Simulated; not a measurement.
Entries from a set of simulations; values are calculated unless marked as measured.

```
! title: Puckered GeS bilayer (AB) in a perpendicular field
! method: plane-wave DFT, PBE-D3(BJ), built-in PAW (and 1 further level or step)
! program: unnamed code
! settings of one run: cutoff 420 eV, 10×12×1 k-mesh, smearing width 0.02585 eV, 2 layers, stack puckered GeS bilayer (AB), PAW set soft 2
! cost: 12 runs, 7.2 min in all on 4 threads of AMD EPYC 9R14 (Zen 4), shared host (the runs of this entry)
! notes: The program’s warnings: dispersion switch in reach and xc potential rough in thin density. Semilocal functionals give gaps that are too small, and excitons are not included. Spin-orbit coupling is left out.
! gap without field: 1.42 eV
! ionisation energy, upper face: 4.90 eV
! electron affinity, upper face: 3.48 eV
! equivalent conductor thickness, atoms held: 9.76 Å
CELL_PARAMETERS angstrom
4.29504 0.00000 0.00000
0.00000 3.69314 0.00000
0.00000 0.00000 25.96778
ATOMIC_POSITIONS crystal
Ge 0.05841 0.00000 0.34658
S 0.43830 0.50000 0.35541
S 0.94094 0.00000 0.43750
Ge 0.56236 0.50000 0.44689
Ge 0.06236 0.50000 0.55311
S 0.44094 0.00000 0.56250
S 0.93830 0.50000 0.64459
Ge 0.55841 0.00000 0.65342
```

[Logs are printed without paths, hosts, clocks, repeated set-up lines and the standing remarks that a program may print on its own settings, such as how far it seeks lower states.]

[Hosts, paths, dates, database ids (printed as entryN), source tags and the programs' standing remarks are cut or masked in the printed files.]

[Maps of the electrostatic potential energy from the program leave out the sawtooth potential of an applied field or a dipole correction, so their vacuum need not be flat; planar profiles and work functions include it.]
